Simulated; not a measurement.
**1T-IrSSe bilayer (AA) in a perpendicular field**

Aim: how the 1T-IrSSe bilayer (AA) screens a field along its normal, and what the field does to its bands. A positive field points along +c.

Main program and level: unnamed code; plane-wave DFT, PBE-D4, built-in PAW.

This is a report of a sequence of runs, with most program output left out.

### 1. Set-up

The cell holds 6 atoms: 2 Se, 2 Ir and 2 S. Its edges and angles: a = 3.456 Å, b = 3.456 Å, c = 47.967 Å, α = 90.0°, β = 90.0°, γ = 120.0°. Regions: layer 1: 1T-IrSSe, 3 atoms (1 Se, 1 Ir and 1 S); layer 2: 1T-IrSSe, 3 atoms (1 Se, 1 Ir and 1 S). Vacuum lies along c.

### 2. Relaxation

The starting cell is a guess, so the in-plane lattice and the atoms are relaxed first, with the slab cut off from its images along the normal.

Input file input.yaml:

```yaml
crystal:
  lattice:
    - [3.455957, 0.0, 0.0]
    - [-1.7279785, 2.9929465564, 0.0]
    - [0.0, 0.0, 47.9669133971]
  atoms:
    - { symbol: Se, position: [0.6666666667, 0.3333333333, 0.4117421489] }
    - { symbol: Ir, position: [0.0, 0.0, 0.4427618793], spin: 1.0 }
    - { symbol: S, position: [0.3333333333, 0.6666666667, 0.4682072518] }
    - { symbol: Se, position: [0.6666666667, 0.3333333333, 0.5317927482] }
    - { symbol: Ir, position: [0.0, 0.0, 0.5628124786], spin: -1.0 }
    - { symbol: S, position: [0.3333333333, 0.6666666667, 0.5882578511] }
  periodic: [true, true, false]
magnetization:
  spin_polarized: true
kpoints:
  mp_grid: { grid: [12, 12, 1] }
hamiltonian:
  xc: pbe
  dispersion: d4
scf:
  occupations: { method: fermi_dirac, width: 0.05 }
  convergence: { dr2_threshold: 1.0e-09 }
relax:
  f_tol: 0.004
  max_steps: 90
  cell: {}
output:
  write_potential: true
  write_density: true
  volumetric_format: npy
```

Run with:

```sh
$ dft run input.yaml --threads 4 --pin off --max-ram 12288MiB --backend cpu --events-out ev --progress --plain --runs-dir out
```

It took 3.3 min on 4 threads of Intel Xeon Platinum 8488C (Sapphire Rapids), shared host; peak memory 1.4 GiB; 12 min of CPU time.

Relaxation path:

```csv
step,energy less that of the first step (eV),largest force component (eV/Å),volume (Å³)
1,0.0000,0.8308,496.15
2,-0.2395,0.3886,520.57
3,-0.3450,0.1626,527.09
4,-0.3686,0.3375,529.71
5,-0.3812,0.0930,532.48
6,-0.3818,0.0161,532.66
7,-0.3818,0.0005,532.63
8*,-0.3831,0.0008,532.63
```

Relaxation steps marked * repeat the geometry before them on a plane-wave basis chosen anew for their cell, so energy and pressure can jump there.

Forces are held to the 6 operations that the run works with; a distortion that breaks them can't arise in this run.

```csv
cell as run,before,after,change
a (Å),3.456,3.581,+3.6 %
b (Å),3.456,3.581,+3.6 %
```

The atoms that moved most (Å, along periodic axes as changes of fractional coordinates times the final cell, across vacuum about the mean position):

```csv
atom,dx,dy,dz,length
S6,0.000,0.000,-0.544,0.544
Se1,0.000,0.000,0.526,0.526
Ir2,0.000,0.000,0.459,0.459
Ir5,0.000,0.000,-0.422,0.422
Se4,0.000,0.000,-0.372,0.372
S3,0.000,0.000,0.352,0.352
```

The relaxed structure:

```xyz
6
Lattice="3.5808 0.0000 0.0000 -1.7904 3.1010 0.0000 0.0000 0.0000 47.9669" Properties=species:S:1:pos:R:3
Se    1.7904    1.0337   20.2764
Ir    0.0000    0.0000   21.6968
S     0.0000    2.0674   22.8104
Se    1.7904    1.0337   25.1367
Ir    0.0000    0.0000   26.5745
S     0.0000    2.0674   27.6733
```

Numbers from this step:

```yaml
energy_at_zero_smearing: -36616.9074 eV
```

The lattice constant a goes from 3.456 to 3.581 Å.

### 3. Single point, field 0, start network

A sawtooth potential applies the field, turning back in the middle of the vacuum. With the dipole correction the typed value is the field outside the slab. The induced dipole is small, so the SCF threshold is tight.

The cell differs from the one that the last finished run ended in (c 47.967 → 25.397 Å).

Input file input.yaml:

```yaml
crystal:
  lattice:
    - [3.5807760093, 0.0, 0.0]
    - [-1.7903880046, 3.1010429893, 0.0]
    - [0.0, 0.0, 25.3969051838]
  atoms:
    - { symbol: Se, position: [0.6666666667, 0.3333333333, 0.3543738867] }
    - { symbol: Ir, position: [0.0, 0.0, 0.4103008848] }
    - { symbol: S, position: [0.3333333333, 0.6666666667, 0.4541499449] }
    - { symbol: Se, position: [0.6666666667, 0.3333333333, 0.5457491651] }
    - { symbol: Ir, position: [0.0, 0.0, 0.6023621202] }
    - { symbol: S, position: [0.3333333333, 0.6666666667, 0.6456261133] }
kpoints:
  mp_grid: { grid: [18, 18, 1] }
  band_path:
    path: [[0, 0, 0], [0.5, 0, 0], [0.33333333, 0.33333333, 0], [0, 0, 0]]
    npoints: 16
hamiltonian:
  xc: pbe
  dispersion: d4
scf:
  occupations: { method: fermi_dirac, width: 0.05 }
  convergence: { dr2_threshold: 1.0e-10 }
efield:
  axis: 3
  dipole_correction: true
  ramp_position: 0.97
  ramp_width: 0.06
  amplitude: 0
output:
  dos: { projected: true, e_range: [-6, 5] }
  bader: true
  write_potential: true
  write_density: true
  volumetric_format: npy
  elf: true
```

Elapsed: 28 s, on 4 threads; peak memory 1 GiB.

Numbers from this step:

* energy at zero smearing: -36616.9119 eV
* work function, upper face: 5.419 eV
* dipole along the normal: -0.001116 e·Å

Running mean over a fixed 2.7 Å (it still follows the layers) of the planar mean; the ramp of the sawtooth is left out. The electron's electrostatic potential energy less the Fermi level by z:

```csv
z (Å),electron's electrostatic potential energy less the Fermi level (eV)
3,5.40
4,5.40
5,5.40
6,5.35
7,4.53
8,1.38
9,-3.75
10,-8.48
11,-8.39
12,-3.77
13,-1.54
14,-4.80
15,-8.82
16,-7.91
17,-1.72
18,3.60
19,5.33
20,5.41
21,5.42
22,5.42
```

The density of states has structure finer than the step of the table below, so its rows give means over 0.25 eV, whole bins alone (the curve runs from -6 to 1.99 eV). Peaks (eV: height): -5.610: 15.2, -4.950: 11.9, -4.730: 15.4, -4.070: 22.8, -3.680: 11.8, -3.600: 11.7, -1.530: 29.3.

Density of states against energy, zero at the Fermi level; means over each step:

energy (eV), density of states (states/eV a cell) and a bar:
```
    -5.75        2.5 ########
    -5.50        8.2 #########################
    -5.25        6.9 #####################
    -5.00        8.6 ###########################
    -4.75        7.6 ########################
    -4.50        1.6 #####
    -4.25        3.7 ###########
    -4.00        4.5 ##############
    -3.75        6.2 ###################
    -3.50        4.8 ###############
    -3.25        5.2 ################
    -3.00        4.4 ##############
    -2.75        4.6 ##############
    -2.50        4.8 ###############
    -2.25        2.5 ########
    -2.00        3.2 ##########
    -1.75        5.5 #################
    -1.50        9.7 ##############################
    -1.25        6.7 #####################
    -1.00        6.9 #####################
    -0.75        4.5 ##############
    -0.50        4.8 ###############
    -0.25        7.0 ######################
     0.00        4.4 ##############
     0.25        3.3 ##########
     0.50        1.3 ####
     0.75        1.3 ####
     1.00        0.0 
     1.25        0.0 
     1.50        0.0 
     1.75        0.4 #
```

Projected DOS per atom over height of the atomic layer and energy from the Fermi level. Layers: Se Ir S Se Ir S from below.

Ten even steps from '_' (0.00 states/eV) to '@' (3.30 states/eV), each cell a mean:
```
__..____..__
____________
____________
____________
__..____....
::::....--::
::==::::--::
..==....::..
::**..::==::
..%%....@@..
::--__..==__
....__....__
::--..::--..
..--..::--..
..::..::--..
--==::::--::
....__..::..
....____....
::==--..----
::++--..++==
::====::++==
____......__
```
Columns: height of the atomic layer (Å) from 9 to 16.4 (not evenly spaced); rows upwards: energy from the Fermi level (eV) from -5.96 to 1.96.

The electronic bands at the labelled points (eV, zero at the Fermi level):

```csv
point,band 36,band 37,band 38,band 39,band 40,band 41,band 42,band 43
Γ,-0.61,-0.40,-0.31,-0.31,0.37,3.16,3.16,3.74
halfway,-0.68,-0.41,-0.10,-0.07,0.48,1.87,2.59,2.64
M,-1.43,-1.28,-1.26,-1.14,-0.98,2.74,2.75,3.36
halfway,-1.52,-1.14,-0.96,-0.42,-0.17,2.27,2.38,2.73
K,-1.54,-0.85,-0.53,-0.34,0.03,1.73,2.36,2.44
halfway,-1.06,-0.43,-0.23,0.11,0.44,2.10,2.23,2.37
Γ,-0.61,-0.40,-0.31,-0.31,0.37,3.16,3.16,3.74
```

Valence density in the ca plane at fractional y = 0.000, with atoms of Ir within 0.2 Å of it. It is the smooth field of the valence electrons, not physical close to the nuclei.

Ten steps, logarithmic in the rise over the least value, from '0' (0.0 e/Å³) to '9' (8.9 e/Å³), each cell a mean:
```
00000000000000000001247999742100113589985210
00000000000000000011235777532101123467764210
00000000000000000012333444332111223334443221
00000000000000000123333223333222233322333321
00000000000000000123333222333222333322233321
00000000000000000122333333332211233333333321
00000000000000000012234565432111123345543211
00000000000000000001236898632100113579974210
00000000000000000001247999742100013699985310
```
Columns run along c (16.0 Å, from fractional 0.07 to 0.70 of the cell), rows up along a (3.6 Å). Atoms in or near the plane, at fractional coordinates: Ir at (0.41, 0.00), Ir at (0.60, 0.00).

ELF in the ca plane at fractional y = 0.000, with atoms of Ir within 0.2 Å of it. It is the smooth field of the valence electrons, not physical close to the nuclei.

Ten even steps from '0' (0.00) to '9' (0.70), each cell a mean:
```
00000000000000002358889642000124698884310000
00000000000000123444785343101244468744321000
00000000000013567764344565213677533456653100
00000000000136899875335897425898632478986420
00000000000147999975225898426898632478997520
00000000000125788875334786314788633468875310
00000000000001345654554454102455445545532000
00000000000000012346897432000134589864320000
00000000000000001359759743000124795895320000
```
Columns run along c (16.0 Å, from fractional 0.12 to 0.75 of the cell), rows up along a (3.6 Å). Atoms in or near the plane, at fractional coordinates: Ir at (0.41, 0.00), Ir at (0.60, 0.00).

Electrostatic potential energy in the ca plane at fractional y = 0.000, with atoms of Ir within 0.2 Å of it. With pseudopotentials it is smooth inside the atoms' cores, unlike the true potential.

Ten even steps from '0' (-58 eV) to '9' (7 eV), each cell a mean:
```
99999999999999999972000589999998400037999999
99999999999999999986324799999999742368999999
99999999999999999998888899999999887889999999
99999999999999998889999889999888999998999999
99999999999999998889999889999888999988899999
99999999999999998889989999999988998889999999
99999999999999999987657899999999865689999999
99999999999999999984002689999998610148999999
99999999999999999961000489999998400027999999
```
Columns run along c (16.0 Å, from fractional 0.12 to 0.75 of the cell; values clipped at the 3rd and 97th percentile), rows up along a (3.6 Å). Atoms in or near the plane, at fractional coordinates: Ir at (0.41, 0.00), Ir at (0.60, 0.00).

The work function of the upper face is 5.42 eV.

### 4. Single point, field 0.05 V/Å

input.yaml, as its differences from that of step 3:

```diff
@@ -28,6 +28,4 @@
   ramp_width: 0.06
-  amplitude: 0
+  amplitude: 0.05
 output:
-  dos: { projected: true, e_range: [-6, 5] }
-  bader: true
   write_potential: true
@@ -35,2 +33 @@
   volumetric_format: npy
-  elf: true
```

It took 16 s on 4 threads; peak memory 0.97 GiB.

The dipole is 0.0282 e·Å, 0.0293 e·Å from its value without field.

### 5. Single point, field -0.05 V/Å

input.yaml, as its differences from that of step 4:

```diff
@@ -28,3 +28,3 @@
   ramp_width: 0.06
-  amplitude: 0.05
+  amplitude: -0.05
 output:
```

Run time: 17 s. Hardware: 4 threads; peak memory 0.96 GiB; 66 s of CPU time.

The dipole is -0.0304 e·Å, -0.0293 e·Å from its value without field.

### 6. Atoms held, field 0.1 V/Å

input.yaml, as its differences from that of step 5:

```diff
@@ -26,5 +26,5 @@
   dipole_correction: true
-  ramp_position: 0.97
-  ramp_width: 0.06
-  amplitude: -0.05
+  ramp_position: 0.9508
+  ramp_width: 0.0925
+  amplitude: 0.1
 output:
```

Wall time 17 s (4 threads); peak memory 0.95 GiB; 66 s of CPU time.

The dipole is 0.0575 e·Å, 0.0586 e·Å from its value without field.

### 7. Single point, field 0.2 V/Å

input.yaml, as its differences from that of step 6:

```diff
@@ -28,3 +28,3 @@
   ramp_width: 0.0925
-  amplitude: 0.1
+  amplitude: 0.2
 output:
```

Run time: 17 s. Hardware: 4 threads; peak memory 0.97 GiB.

The dipole is 0.116 e·Å, 0.117 e·Å from its value without field.

### 8. Single point, field 0.3 V/Å

input.yaml, as its differences from that of step 7:

```diff
@@ -26,6 +26,8 @@
   dipole_correction: true
-  ramp_position: 0.9508
-  ramp_width: 0.0925
-  amplitude: 0.2
+  ramp_position: 0.948
+  ramp_width: 0.0982
+  amplitude: 0.3
 output:
+  dos: { projected: true, e_range: [-6, 5] }
+  bader: true
   write_potential: true
@@ -33 +35,2 @@
   volumetric_format: npy
+  elf: true
```

Wall time 34 s (4 threads); peak memory 0.96 GiB.

The dipole is 0.175 e·Å, 0.176 e·Å from its value without field.

### 9. Response, atoms held

This step: plane-wave DFT, PBE-D4, built-in PAW; response to a field along the normal, atoms held.

The dipoles give the slope, and the difference of two potentials shows where the field is screened.

Numbers from this step:

```
equivalent conductor thickness p/(ε₀AE) : 9.550 Å
distance between the outer atoms        : 7.397 Å
```

The dipole of the cell by applied field:

```csv
applied field (V/Å),dipole of the cell (e·Å)
-0.050,-0.0304
0.000,-0.00112
0.050,0.0282
0.100,0.0575
0.200,0.116
0.300,0.175
```

Local field over the applied field, running mean. From the potentials at -0.05 and 0.05 V/Å; running mean over 2.5 Å. Table of local field over applied field by z:

z (Å), local field over applied field and a bar from the least value:
```
      4.5      0.998 ##############################
      5.0      0.994 ##############################
      5.5      0.984 ##############################
      6.0      0.958 #############################
      6.5      0.899 ###########################
      7.0      0.785 ########################
      7.5      0.628 ###################
      8.0      0.453 ##############
      8.5      0.281 #########
      9.0      0.145 #####
      9.5      0.063 ##
     10.0      0.024 #
     10.5      0.006 
     11.0      0.003 
     11.5     -0.001 
     12.0     -0.005 
     12.5     -0.006 
     13.0     -0.005 
     13.5     -0.004 
     14.0     -0.006 
     14.5     -0.002 
     15.0      0.010 
     15.5      0.033 #
     16.0      0.085 ###
     16.5      0.201 ######
     17.0      0.362 ###########
     17.5      0.538 ################
     18.0      0.712 #####################
     18.5      0.859 ##########################
     19.0      0.943 ############################
     19.5      0.980 #############################
     20.0      0.993 ##############################
     20.5      0.998 ##############################
     21.0      0.999 ##############################
```

Electrons, planar mean, per unit field. The induced electron density by z:

```csv
z (Å),induced electron density (e/Å³ per V/Å)
5,2.6e-5
6,2.0e-4
7,0.00126
8,0.00334
9,0.00101
10,-6.3e-4
11,1.7e-4
12,-9.3e-5
13,4.2e-5
14,-4.8e-5
15,1.5e-4
16,-8.7e-4
17,-0.00309
18,-0.00187
19,-2.6e-4
20,-2.8e-5
21,-2.8e-6
```

By hand: between -0.05 and 0.05 V/Å the dipole changes by 0.05860 e·Å, a slope of 0.5860 e·Å²/V. A perfect conductor of thickness t has p = ε₀AEt, so t = 180.95 × 0.5860 / 11.104 = 9.55 Å (e/ε₀ = 180.95 V·Å, A in Å²).

The induced dipole is that of a conductor 9.55 Å thick.

### 10. Relaxing in the field, field 0.1 V/Å

This step: plane-wave DFT, PBE-D4, built-in PAW.

Now the atoms may follow the field. A weak field makes forces of meV/Å to tens of meV/Å, so the force tolerance is set well below the usual one.

input.yaml, the sections that differ from step 8:

```yaml
kpoints:
  mp_grid: { grid: [12, 12, 1] }
efield:
  axis: 3
  dipole_correction: true
  ramp_position: 0.9508
  ramp_width: 0.0925
  amplitude: 0.1
relax:
  f_tol: 0.001
  max_steps: 60
output:
  write_potential: true
  write_density: true
  volumetric_format: npy
# crystal, hamiltonian, scf: as in step 8
```

It took 14 s on 4 threads; peak memory 0.74 GiB; 51 s of CPU time.

Hardly anything moved in the relaxation; the energy changed by under 0.2 meV an atom.

This step gave:

```
energy at zero smearing : -36616.9130 eV
dipole along the normal : 0.05864 e·Å
```

The relaxation took 3 steps and lowered the energy by 8.5e-6 eV; the largest force on the free atoms ends at 8.4e-4 eV/Å.

The dipole is 0.0586 e·Å, 0.0598 e·Å from its value without field.

### 11. Field on, atoms free, field -0.1 V/Å

The opposite sign, again from the field-free geometry; the difference of the two cancels what relaxes without a field.

input.yaml, as its differences from that of step 10:

```diff
@@ -25,3 +25,3 @@
   ramp_width: 0.0925
-  amplitude: 0.1
+  amplitude: -0.1
 relax:
```

The job ended after 14 s (4 threads; peak memory 0.76 GiB).

No atom moved by 0.005 Å in the relaxation.

Numbers from this step:

* energy at zero smearing: -36616.9125 eV
* dipole along the normal: -0.05895 e·Å

The relaxation took 3 steps and lowered the energy by 8.1e-6 eV; the largest force on the free atoms ends at 6.6e-4 eV/Å.

The dipole is -0.0589 e·Å, -0.0578 e·Å from its value without field.

### 12. Response, atoms relaxed

This step: plane-wave DFT, PBE-D4, built-in PAW; response to a field along the normal, atoms relaxed.

The same analysis on the two relaxed runs holds the ionic part too; their mesh is coarser, so small differences from the held value can come from that.

Numbers from this step:

```yaml
equivalent_conductor_thickness_p_eps_0ae: 9.581 Å
distance_between_the_outer_atoms: 7.398 Å
```

The dipole of the cell by applied field:

```csv
applied field (V/Å),dipole of the cell (e·Å)
-0.1000,-0.0589
0.1000,0.0586
```

(Part 1 of 2 ends here.)

[Logs are printed without paths, hosts, clocks, repeated set-up lines and the standing remarks that a program may print on its own settings, such as how far it seeks lower states.]

[Hosts, paths, dates, database ids (printed as entryN), source tags and the programs' standing remarks are cut or masked in the printed files.]

[Maps of the electrostatic potential energy from the program leave out the sawtooth potential of an applied field or a dipole correction, so their vacuum need not be flat; planar profiles and work functions include it.]

[The density of states shown here was stored with 400 of the rows of the run's finer table, so its peaks can read low, often by over a quarter, or be missed, and its means over a window can be off by a tenth or more.]
